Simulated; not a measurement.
# The alpha-Al2Se3 ferroelectric layer monolayer between two gates

Aim: charge, voltage and capacitance of the alpha-Al2Se3 ferroelectric layer monolayer in a field-effect set-up.

Calculated with an electronic-structure code; plane-wave DFT, PBE-D3(BJ), built-in PAW.

**1. The structure**

The cell holds 5 atoms: 3 Se and 2 Al. Its edges and angles: a = 3.790 Å, b = 3.790 Å, c = 44.212 Å, α = 90.0°, β = 90.0°, γ = 120.0°. Vacuum lies along c.

**2. Relaxing the slab**

The starting cell is a guess, so the in-plane lattice and the atoms are relaxed first, with the slab cut off from its images along the normal.

input.yaml

```yaml
crystal:
  lattice:
    - [3.79, 0.0, 0.0]
    - [-1.895, 3.2822362803, 0.0]
    - [0.0, 0.0, 44.2121184616]
  atoms:
    - { symbol: Se, position: [0.0, 0.0, 0.4252227818] }
    - { symbol: Al, position: [0.3333333333, 0.6666666667, 0.453947641] }
    - { symbol: Se, position: [0.3333333333, 0.6666666667, 0.5084575826] }
    - { symbol: Al, position: [0.6666666667, 0.3333333333, 0.5465044269] }
    - { symbol: Se, position: [0.0, 0.0, 0.5747772182] }
  periodic: [true, true, false]
kpoints:
  mp_grid: { grid: [12, 12, 1] }
hamiltonian:
  xc: pbe
  dispersion: d3bj
scf:
  occupations: { method: fermi_dirac, width: 0.05 }
  convergence: { dr2_threshold: 1.0e-09 }
relax:
  f_tol: 0.004
  max_steps: 90
  cell: {}
output:
  write_potential: true
  write_density: true
  volumetric_format: npy
```

Command:

```console
dft run input.yaml --threads 4 --pin off --max-ram 16384MiB --backend cpu --events-out ev --progress --plain --runs-dir out
```

Numbers of over 12 decimals in the logs are rounded to 6 here.

Log:

```text
Warning: relax.cell: scf.convergence.dr2_threshold = 1e-9 eV is looser than the 1.81184051026e-10 eV advised for a relaxation that steers and ends on the stress (1e-10 eV for each atom of the cell: 5, times the square of relax.cell.stress_2d_tol = 0.05 N/m over 16.6 Å (the atoms' height at the walk's start and 5 Å past either face), 3.010e-2 GPa, over a crystal's default 0.05). What an SCF threshold leaves in a stress goes as its square root, and in the free energy as the threshold itself, and one threshold admits the most on a small cell: [figures from the program's tests cut] Set scf.convergence.dr2_threshold to 1.81184051026e-10 eV or tighter. [rest of the remark cut]
Engine: dft, aarch64-unknown-linux-gnu
Pseudopotentials: kind: paw
Pseudopotential: Se, paw, valence charge 16, recommended cutoff 420 eV (normal), Se.paw
Pseudopotential: Al, paw, valence charge 3, recommended cutoff 420 eV (normal), Al.paw
Functional definition: PBE
  parameter kappa = 0.804
  parameter beta = 0.066725
  exchange = pbe_x(kappa = kappa, mu = beta*pi^2/3)
  correlation = pbe_c(beta = beta)
Crystal: 5 atoms, lattice volume = 549.984 Å³
Basis set: ecut = 420 eV, 10755 PW (Γ), exchange–correlation on 54×54×600 points (8 copies of the dense FFT grid, shifted against one another)
Bands: 33, of which v1, the nominal top of the filled ones, is band 27 counted from 1 (26 counted from 0)
Symmetry: 6 space group operations
Space group: P3m1 (ITA 156), of the structure as read, at distance tolerance 8.2e-5 Å
k-points: 19 of 144 (time reversal used)
Non-local potential: Se, projectors of the file, l = 0: 2, l = 1: 2, l = 2: 3, l = 3: 1
Non-local potential: Al, projectors of the file, l = 0: 2, l = 1: 2, l = 2: 1
PAW form: soft (Blöchl's): semilocal exchange-correlation on the pseudo side does not see the compensation charge
PAW one-centre angular grid: Se, 590 points (default); XC on 64 Gauss nodes
PAW one-centre angular grid: Al, 110 points (default); XC on 64 Gauss nodes
Initial density: superposition of atomic densities (neutral atoms: chi_scale 0, normalization atom), corrected by the library's trained network
Initial wavefunctions: pseudopotential atomic-orbital guess
Functional: x = pbe(κ = 0.804, μ = 0.219515), c = pbe(β = 0.066725)
SCF iter   1: F=—  HF=-17487.480313 eV  |F-HF|=—  |Δ(HF+E_count)|=         —  Δρ=1.43e-3  dr2=3.06e-1  ethr=1.77e-3  ⟨swp⟩=13.7  Hψ=3976  notcnv=0
preconditioner: auto → Resta (q_TF=auto, 1.853 Å⁻¹)  ε∞=1.7  [insulator: Δε(μ)=1.759 eV  Ē_g=9.312 eV  σ=0.050 eV  W_gap=1.00  n_scr=26 (ndim 8)  ℏωp=7.8 eV  f_vac=0.765  D(μ)=0.00/eV (n_scr^D=0)  ε∞_Penn≈1.7  vacuum switching on, ρ_ref=6.3e-3 e/Å³]
SCF iter   2: F=—  HF=-17487.572637 eV  |F-HF|=—  |Δ(HF+E_count)|=   9.23e-2  Δρ=3.62e-3  dr2=1.50e0  ethr=5.67e-4  ⟨swp⟩=4.2  Hψ=1183  notcnv=0  defer=25  recentre
SCF iter   3: F=—  HF=-17487.447220 eV  |F-HF|=—  |Δ(HF+E_count)|=   1.25e-1  Δρ=3.93e-4  dr2=8.59e-3  ethr=5.67e-4  ⟨swp⟩=3.9  Hψ=1148  notcnv=0  defer=15
SCF iter   4: F=—  HF=-17487.445525 eV  |F-HF|=—  |Δ(HF+E_count)|=   1.70e-3  Δρ=2.31e-4  dr2=1.13e-3  ethr=1.59e-5  ⟨swp⟩=2.8  Hψ=1098  notcnv=0  defer=20
SCF iter   5: F=—  HF=-17487.445614 eV  |F-HF|=—  |Δ(HF+E_count)|=   8.90e-5  Δρ=8.94e-5  dr2=3.00e-4  ethr=2.09e-6  ⟨swp⟩=2.2  Hψ=832  notcnv=0  defer=20
SCF iter   6: F=—  HF=-17487.445602 eV  |F-HF|=—  |Δ(HF+E_count)|=   1.18e-5  Δρ=3.55e-5  dr2=2.92e-5  ethr=5.56e-7  ⟨swp⟩=2.0  Hψ=820  notcnv=0  defer=20
SCF iter   7: F=—  HF=-17487.445650 eV  |F-HF|=—  |Δ(HF+E_count)|=   4.82e-5  Δρ=1.29e-5  dr2=2.17e-6  ethr=5.41e-8  ⟨swp⟩=2.8  Hψ=908  notcnv=0  defer=20
SCF iter   8: F=—  HF=-17487.445635 eV  |F-HF|=—  |Δ(HF+E_count)|=   1.54e-5  Δρ=4.91e-6  dr2=1.37e-7  ethr=4.02e-9  ⟨swp⟩=2.8  Hψ=906  notcnv=0  defer=20
SCF iter   9: F=—  HF=-17487.445635 eV  |F-HF|=—  |Δ(HF+E_count)|=   2.83e-7  Δρ=1.12e-6  dr2=2.61e-8  ethr=2.53e-10  ⟨swp⟩=2.9  Hψ=965  notcnv=0  defer=20
SCF iter  10: F=—  HF=-17487.445635 eV  |F-HF|=—  |Δ(HF+E_count)|=   1.37e-9  Δρ=3.93e-7  dr2=1.48e-9  ethr=4.83e-11  ⟨swp⟩=3.0  Hψ=936  notcnv=0  defer=20
SCF iter  11: F=-17487.445635 eV  HF=-17487.445635 eV  |F-HF|=2.24e-9  |Δ(HF+E_count)|=   6.81e-9  Δρ=1.27e-7  dr2=1.05e-10  ethr=1.85e-12  ⟨swp⟩=10.7  Hψ=3887  notcnv=0
SCF 1 converged in 11 iterations: F = -17487.445635 eV  dr2 = 1.05e-10
  greatest PAW one-centre occupation: 1.000 electrons in one spin orbital (limit 2), on the Se atom at site 2 (counted from 0), in its partial waves of l = 2
relax step   1: F+E_penalty+E_count = -17487.44563481 eV  Δ(F+E_penalty+E_count) = +0.000e0 eV  max|allowed force component| = 1.137e0 eV/Å  Δτ_max = 0.0000 Å  P = -3.246 N/m  Ω = 549.984 Å³  fix = [c, alpha, beta]  reactions: c +0.000 N/m  (11 SCF iters, accepted)
Crystal: 5 atoms, lattice volume = 545.090 Å³
Basis set: ecut = 420 eV, 10707 PW (Γ), exchange–correlation on 54×54×600 points (8 copies of the dense FFT grid, shifted against one another)
Initial density: handed on by an earlier stage of this run
Initial wavefunctions: those handed on with the density
iter 1 solved again at ethr=2.62e-4 eV; its pass at ethr=3.10e-3 eV (dr2=1.41e-1 eV) is discarded
SCF iter   1: F=—  HF=-17487.662231 eV  |F-HF|=—  |Δ(HF+E_count)|=         —  Δρ=3.44e-3  dr2=1.45e-1  ethr=2.62e-4  ⟨swp⟩=2.4  Hψ=4264  notcnv=0
preconditioner: auto → Resta (q_TF=auto, 1.856 Å⁻¹)  ε∞=1.7  [insulator: Δε(μ)=1.781 eV  Ē_g=9.529 eV  σ=0.050 eV  W_gap=1.00  n_scr=26 (ndim 8)  ℏωp=7.8 eV  f_vac=0.773  D(μ)=0.00/eV (n_scr^D=0)  ε∞_Penn≈1.7  vacuum switching on, ρ_ref=6.6e-3 e/Å³]
SCF iter   2: F=—  HF=-17487.668631 eV  |F-HF|=—  |Δ(HF+E_count)|=   6.40e-3  Δρ=2.24e-3  dr2=2.94e-1  ethr=2.62e-4  ⟨swp⟩=4.8  Hψ=1758  notcnv=0  defer=22
SCF iter   3: F=—  HF=-17487.644727 eV  |F-HF|=—  |Δ(HF+E_count)|=   2.39e-2  Δρ=1.50e-3  dr2=4.62e-2  ethr=2.62e-4  ⟨swp⟩=4.5  Hψ=1108  notcnv=0  defer=24
SCF iter   4: F=—  HF=-17487.639746 eV  |F-HF|=—  |Δ(HF+E_count)|=   4.98e-3  Δρ=7.50e-4  dr2=4.28e-3  ethr=8.56e-5  ⟨swp⟩=2.8  Hψ=1047  notcnv=0  defer=23
SCF iter   5: F=—  HF=-17487.639422 eV  |F-HF|=—  |Δ(HF+E_count)|=   3.24e-4  Δρ=2.05e-4  dr2=2.08e-4  ethr=7.93e-6  ⟨swp⟩=2.5  Hψ=859  notcnv=0  defer=23
SCF iter   6: F=—  HF=-17487.639458 eV  |F-HF|=—  |Δ(HF+E_count)|=   3.56e-5  Δρ=7.29e-5  dr2=4.74e-5  ethr=3.86e-7  ⟨swp⟩=2.9  Hψ=955  notcnv=0  defer=23
SCF iter   7: F=—  HF=-17487.639561 eV  |F-HF|=—  |Δ(HF+E_count)|=   1.04e-4  Δρ=1.85e-5  dr2=2.37e-6  ethr=8.78e-8  ⟨swp⟩=3.0  Hψ=950  notcnv=0  defer=23
[...]
SCF iter   1: F=—  HF=-17487.655915 eV  |F-HF|=—  |Δ(HF+E_count)|=         —  Δρ=6.20e-4  dr2=4.10e-3  ethr=7.24e-6  ⟨swp⟩=3.1  Hψ=4129  notcnv=0
preconditioner: auto → Resta (q_TF=auto, 1.860 Å⁻¹)  ε∞=1.7  [insulator: Δε(μ)=1.569 eV  Ē_g=9.566 eV  σ=0.050 eV  W_gap=1.00  n_scr=26 (ndim 8)  ℏωp=7.8 eV  f_vac=0.772  D(μ)=0.00/eV (n_scr^D=0)  ε∞_Penn≈1.7  vacuum switching on, ρ_ref=6.6e-3 e/Å³]
SCF iter   2: F=—  HF=-17487.655511 eV  |F-HF|=—  |Δ(HF+E_count)|=   4.04e-4  Δρ=3.11e-4  dr2=4.34e-3  ethr=7.24e-6  ⟨swp⟩=2.9  Hψ=971  notcnv=0
SCF iter   3: F=—  HF=-17487.655303 eV  |F-HF|=—  |Δ(HF+E_count)|=   2.08e-4  Δρ=2.68e-4  dr2=2.63e-3  ethr=7.24e-6  ⟨swp⟩=3.4  Hψ=977  notcnv=0
SCF iter   4: F=—  HF=-17487.655063 eV  |F-HF|=—  |Δ(HF+E_count)|=   2.40e-4  Δρ=1.40e-4  dr2=2.44e-4  ethr=4.87e-6  ⟨swp⟩=1.7  Hψ=718  notcnv=0
SCF iter   5: F=—  HF=-17487.655039 eV  |F-HF|=—  |Δ(HF+E_count)|=   2.38e-5  Δρ=4.42e-5  dr2=1.61e-5  ethr=4.51e-7  ⟨swp⟩=2.7  Hψ=907  notcnv=0
SCF iter   6: F=—  HF=-17487.655145 eV  |F-HF|=—  |Δ(HF+E_count)|=   1.06e-4  Δρ=1.83e-5  dr2=2.00e-6  ethr=2.99e-8  ⟨swp⟩=2.9  Hψ=908  notcnv=0
SCF iter   7: F=—  HF=-17487.655130 eV  |F-HF|=—  |Δ(HF+E_count)|=   1.53e-5  Δρ=4.59e-6  dr2=8.99e-8  ethr=3.70e-9  ⟨swp⟩=2.9  Hψ=930  notcnv=0
SCF iter   8: F=—  HF=-17487.655130 eV  |F-HF|=—  |Δ(HF+E_count)|=   9.30e-8  Δρ=1.31e-6  dr2=8.01e-9  ethr=1.66e-10  ⟨swp⟩=3.1  Hψ=990  notcnv=0
SCF iter   9: F=-17487.655130 eV  HF=-17487.655130 eV  |F-HF|=6.73e-10  |Δ(HF+E_count)|=   1.08e-8  Δρ=2.71e-7  dr2=4.35e-10  ethr=1.85e-12  ⟨swp⟩=9.4  Hψ=4587  notcnv=0
SCF 3 converged in 9 iterations: F = -17487.655130 eV  dr2 = 4.35e-10
relax step   3: F+E_penalty+E_count = -17487.65512982 eV  Δ(F+E_penalty+E_count) = -1.558e-2 eV  max|allowed force component| = 1.531e-1 eV/Å  Δτ_max = 0.0253 Å  P = -0.146 N/m  Ω = 538.154 Å³  energy of the carried Pulay correction = +3.229e-4 eV  fix = [c, alpha, beta]  reactions: c -0.000 N/m  (9 SCF iters, accepted)
[...]
relax step   4: F+E_penalty+E_count = -17487.65634121 eV  Δ(F+E_penalty+E_count) = -1.211e-3 eV  max|allowed force component| = 1.590e-2 eV/Å  Δτ_max = 0.0079 Å  P = -0.012 N/m  Ω = 536.441 Å³  energy of the carried Pulay correction = +3.702e-4 eV  fix = [c, alpha, beta]  reactions: c -0.000 N/m  (8 SCF iters, accepted)
[...]
relax step   5: F+E_penalty+E_count = -17487.65639253 eV  Δ(F+E_penalty+E_count) = -5.132e-5 eV  max|allowed force component| = 2.655e-3 eV/Å  Δτ_max = 0.0031 Å  P = -0.009 N/m  Ω = 536.254 Å³  energy of the carried Pulay correction = +3.754e-4 eV  fix = [c, alpha, beta]  reactions: c -0.000 N/m  (7 SCF iters, accepted)
Initial wavefunctions: pseudopotential atomic-orbital guess (no wavefunctions were taken with the density)
iter 1 solved again at ethr=1.03e-6 eV; its pass at ethr=3.10e-3 eV (dr2=5.57e-4 eV) is discarded
SCF iter   1: F=—  HF=-17487.655966 eV  |F-HF|=—  |Δ(HF+E_count)|=         —  Δρ=6.70e-6  dr2=8.51e-8  ethr=1.03e-6  ⟨swp⟩=5.1  Hψ=6134  notcnv=0
eigensolver tolerance schedule: the retry pair's looser diagonalisation over-reported the residual by 6551.88 of it (diagonalisation noise at an unbounded share of the residual, at the tolerance the schedule requests for it); recorded, not acted on — ethr = c·dr2/N_el stays at c = 1.0e-1
preconditioner: auto → Resta (q_TF=auto, 1.861 Å⁻¹)  ε∞=1.7  [insulator: Δε(μ)=1.633 eV  Ē_g=9.583 eV  σ=0.050 eV  W_gap=1.00  n_scr=26 (ndim 8)  ℏωp=7.9 eV  f_vac=0.772  D(μ)=0.00/eV (n_scr^D=0)  ε∞_Penn≈1.7  vacuum switching on, ρ_ref=6.7e-3 e/Å³]
SCF iter   2: F=—  HF=-17487.656046 eV  |F-HF|=—  |Δ(HF+E_count)|=   8.04e-5  Δρ=3.65e-6  dr2=1.47e-7  ethr=1.58e-10  ⟨swp⟩=5.1  Hψ=2083  notcnv=0
SCF iter   3: F=—  HF=-17487.656046 eV  |F-HF|=—  |Δ(HF+E_count)|=   5.13e-8  Δρ=2.46e-6  dr2=2.06e-7  ethr=1.58e-10  ⟨swp⟩=2.5  Hψ=809  notcnv=0
SCF iter   4: F=—  HF=-17487.656046 eV  |F-HF|=—  |Δ(HF+E_count)|=   2.96e-9  Δρ=1.32e-6  dr2=1.24e-8  ethr=1.58e-10  ⟨swp⟩=2.8  Hψ=805  notcnv=0
SCF iter   5: F=-17487.656046 eV  HF=-17487.656046 eV  |F-HF|=1.58e-9  |Δ(HF+E_count)|=   8.09e-9  Δρ=5.66e-7  dr2=6.44e-10  ethr=1.85e-12  ⟨swp⟩=15.1  Hψ=5126  notcnv=0
SCF 6 converged in 5 iterations: F = -17487.656046 eV  dr2 = 6.44e-10
relax step   6: F+E_penalty+E_count = -17487.65604609 eV  Δ(F+E_penalty+E_count) = +3.464e-4 eV  max|allowed force component| = 2.662e-3 eV/Å  Δτ_max = 0.0000 Å  P = -0.012 N/m  Ω = 536.254 Å³  fix = [c, alpha, beta]  reactions: c -0.000 N/m  stress off target by 1.22e-2 N/m on what of the cell is left free  SCF on the basis re-selected at this cell (its energy is not comparable with the rows above)  (5 SCF iters)
basis re-selected at this cell: Δ(F+E_penalty+E_count) = +3.464e-4 eV, ΔP = -0.003 N/m vs the last step (what re-selecting the basis moved, of the pressure what is left beyond the Pulay correction that the steps carried, after the strain that the cell walked since its last selection, with what the two solves' SCF thresholds leave and, on support functions, any second-order correction that the steps lacked; it is no m [...]
SCF converged after 5 iterations
Free energy (F): -17487.656046 eV
Harris-Foulkes:  -17487.656046 eV  (|F-HF|=1.58e-9)
Internal energy: -17487.656046 eV  (E = F + TS)
E sigma→0 (E₀):  -17487.656046 eV
Entropy (-TS):   -0.000000 eV (-0.000 meV/atom)
Fermi energy:    -4.686951 eV
--- Per-component energies (eV) ---
  E_band       = -1836.954907
  E_kinetic    = 404.666287
  E_local      = -184751.443430  (includes V_loc(G=0)·N_el)
  E_nonlocal   = -1768.833113
  E_hartree    = 91990.638755
  E_xc         = -393.634003
  E_vxc        = -354.504407  (∫ρ·V_xc dr)
  E_paw        = -6667.217496  (= ΣΔE_a)
  E_vpaw       = 651.885085  (= ΣTr[D̂ρ^β])
  E_aug_tail   = -0.001780  (compensation charges beyond the density's cutoff)
  E_ewald      = 83699.490974
  E_disp       = -1.322240  (pairwise vdW)
  E_smearing   = -0.000000  (= −TS)
  E_closure    = 0.000000  (closes the sum)
  Σ components = -17487.656046   (vs F -17487.656046, Δ=0.00e0)
--- Forces (eV/Å), atoms counted from 1 ---
  atom   1  Se     0.00000000    -0.00000000     0.00044880
  atom   2  Al     0.00000000     0.00000000    -0.00266303
  atom   3  Se    -0.00000000    -0.00000000     0.00129243
  atom   4  Al     0.00000000    -0.00000000     0.00141771
  atom   5  Se    -0.00000000     0.00000000    -0.00050322
  max |Σ_I F_I| component: 7.31e-6 eV/Å
--- 2D stress c σ (N/m, compression-positive) ---
       -0.012230       0.000000      -0.000000
        0.000000      -0.012230       0.000000
       -0.000000       0.000000      -0.000000
  P = ½ c Tr σ = -0.0122 N/m
--- Band table (eV; the first three rows and the last of 19) ---
  k-point 0: bands = [... 23 lower, -6.0080, -6.0080, -5.5740, -5.5740, -3.6866, -2.3992, -1.5063, -1.2797, ... 2 higher]
  k-point 1: bands = [... 23 lower, -6.3852, -6.2054, -5.9155, -5.5276, -3.2695, -2.0409, -1.5498, -1.0688, ... 2 higher]
  k-point 2: bands = [... 23 lower, -6.7670, -6.5773, -6.3545, -5.5506, -2.8107, -2.0628, -1.5809, -0.8438, ... 2 higher]
  k-point 18: bands = [... 23 lower, -8.3653, -8.1979, -7.5304, -5.9594, -3.4106, -2.3187, -0.7860, -0.7524, ... 2 higher]
  the weakly bound empty levels are not read free of the cell's end (no_gap_told)
--- Relaxed structure (5 steps of the walk, 5 accepted, 1 SCFs on fresh bases) ---
  F+E_penalty+E_count = -17487.65604609 eV   max|allowed force component| = 2.662e-3 eV/Å   (the final SCF, on the basis selected at the relaxed cell)
  cell:  # Å, volume = 536.2539 Å³
    - [3.742392, -3.523712325948956e-18, 0]
    - [-1.871196, 3.241006, 0]
    - [0, 0, 44.2121184616]
  atoms:
    - { symbol: Se, position: [-1.4802973661453342e-17, -3.3306690739077814e-17, 0.429973] }
    - { symbol: Al, position: [0.333333, 0.666667, 0.455801] }
    - { symbol: Se, position: [0.333333, 0.666667, 0.508088] }
    - { symbol: Al, position: [0.666667, 0.333333, 0.543603] }
    - { symbol: Se, position: [-1.4802973661453342e-17, -3.3306690739077814e-17, 0.571445] }
```

The job ended after 55 s (4 threads of Arm Neoverse V1, shared host; peak memory 0.91 GiB; 3.6 min of CPU time).

Step by step:

```tsv
step	energy less that of the first step (eV)	largest force component (eV/Å)	volume (Å³)
1	0.0000	1.1365	549.98
2	-0.1939	0.4053	545.09
3	-0.2095	0.1531	538.15
4	-0.2107	0.0159	536.44
5	-0.2108	0.0027	536.25
6*	-0.2104	0.0027	536.25
```

Relaxation steps marked * repeat the geometry before them on a plane-wave basis chosen anew for their cell, so energy and pressure can jump there.

The run keeps the 6 symmetry operations that it works with, so distortions that break them were not tested.

```tsv
cell as run	before	after	change
a (Å)	3.790	3.742	-1.3 %
b (Å)	3.790	3.742	-1.3 %
```

The atoms that moved most (Å, along periodic axes as changes of fractional coordinates times the final cell, across vacuum about the mean position):

```tsv
atom	dx	dy	dz	length
Se1	0.000	0.000	0.210	0.210
Se5	0.000	0.000	-0.147	0.147
Al4	0.000	0.000	-0.128	0.128
Al2	0.000	0.000	0.082	0.082
Se3	0.000	0.000	-0.016	0.016
```

Final coordinates:

```xyz
5
Lattice="3.7424 0.0000 0.0000 -1.8712 3.2410 0.0000 0.0000 0.0000 44.2121" Properties=species:S:1:pos:R:3
Se    0.0000    0.0000   19.0100
Al    0.0000    2.1607   20.1519
Se    0.0000    2.1607   22.4637
Al    1.8712    1.0803   24.0338
Se    0.0000    0.0000   25.2648
```

The lattice constant a goes from 3.790 to 3.742 Å.

[end of part 1 of 3]

[Logs are printed without paths, hosts, clocks, repeated set-up lines and the standing remarks that a program may print on its own settings, such as how far it seeks lower states.]

[Hosts, paths, dates, database ids (printed as entryN), source tags and the programs' standing remarks are cut or masked in the printed files.]

[Maps of the electrostatic potential energy from the program leave out the sawtooth potential of an applied field or a dipole correction, so their vacuum need not be flat; planar profiles and work functions include it.]
